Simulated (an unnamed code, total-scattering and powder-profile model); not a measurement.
# A powder scan of NaSc2Sb2

Simulated profile: kinematic lines, pseudo-Voigt shape with a Gaussian part from the instrument and a Lorentzian part 0.9λ/(D cos θ) + 4ε tan θ from the sample; no absorption or asymmetry.

Set-up: neutrons of λ = 1.909 Å; 5° to 100° in steps of 0.05°; instrument width H² = U tan²θ + V tan θ + W with U = 0.166, V = -0.164, W = 0.176 deg²; strongest peak 30000 counts, Poisson noise, background 2 % of it at low angle. The phase is pure NaSc2Sb2. A made-up structure: cell and coordinates come from a PBE relaxation of a made-up starting structure. Peaks picked from the smoothed scan:

| 2θ (°) | height | FWHM (°) |
| --- | --- | --- |
| 16.565 | 78.6 | 0.444 |
| 24.340 | 5.1 | 0.431 |
| 32.554 | 8.5 | 0.380 |
| 33.494 | 13.0 | 0.212 |
| 34.100 | 24.2 | 0.465 |
| 36.737 | 100.0 | 0.449 |
| 46.708 | 65.6 | 0.302 |
| 47.396 | 83.7 | 0.484 |
| 48.521 | 9.3 | 0.342 |
| 49.892 | 33.5 | 0.445 |
| 51.208 | 6.6 | 0.397 |
| 53.323 | 2.1 | 0.461 |
| 59.014 | 18.6 | 0.817 |
| 62.014 | 41.9 | 0.483 |
| 65.572 | 1.6 | 0.477 |
| 68.189 | 28.9 | 0.498 |
| 69.665 | 8.6 | 0.267 |
| 70.623 | 21.5 | 0.739 |
| 71.796 | 12.2 | 0.411 |
| 78.160 | 10.4 | 0.695 |
| 80.032 | 40.4 | 0.574 |
| 84.411 | 2.0 | 0.494 |
| 87.224 | 44.5 | 0.596 |
| 88.768 | 32.7 | 0.511 |
| 90.069 | 7.9 | 0.474 |
| 92.106 | 3.5 | 0.605 |
| 96.557 | 5.6 | 0.588 |
| 99.146 | 30.4 | 0.625 |

Picked widths are read at half the prominence, so those of peaks with close neighbours or at the end of the range are artefacts.

Q: What cell do the peaks give, and how far can it be trusted?

On tetragonal axes (1/d² = (h² + k²)/a² + l²/c²) the peaks free of neighbours at other d are 16.565° = 002, 24.340° = 101, 36.737° = 112, 48.521° = 105, 49.892° = 202, 51.208° = 006, 53.323° = 211, 62.014° = 116, 68.189° = 220, 84.411° = 217, 87.224° = 314, 90.069° = 226, 96.557° = 323, 99.146° = 316. Least squares on the picked positions gives a = 4.8171 Å, c = 13.2482 Å, r.m.s. 0.0262° in 2θ. The other picked peaks are weak, overlap or lie at the end of the range, and are left out of the fit.

The simulation used a = 4.8164 Å, c = 13.2513 Å in I4/mmm, with crystallites of 200 nm and microstrain 0.001; 36 lines above 0.2 % of the strongest lie in the range and 28 maxima were picked. The fitted edges miss the true ones by up to 0.0031 Å.

All indices obey h+k+l=2n, so the lattice is body-centred (I). The space group sets no further condition on zones or rows. Absences alone leave I4, I-4, I4/m, I422, I4mm, I-4m2, I-42m and I4/mmm; intensities must choose among them.

The run (unnamed code, cell relaxation, PBE, NaSc2Sb2, 5 atoms, k-mesh 9×9×9, cutoff 420 eV) took 43 s on 4 threads of Intel Xeon Platinum 8488C (Sapphire Rapids), shared host.

[A formula made up here can match a known compound.]
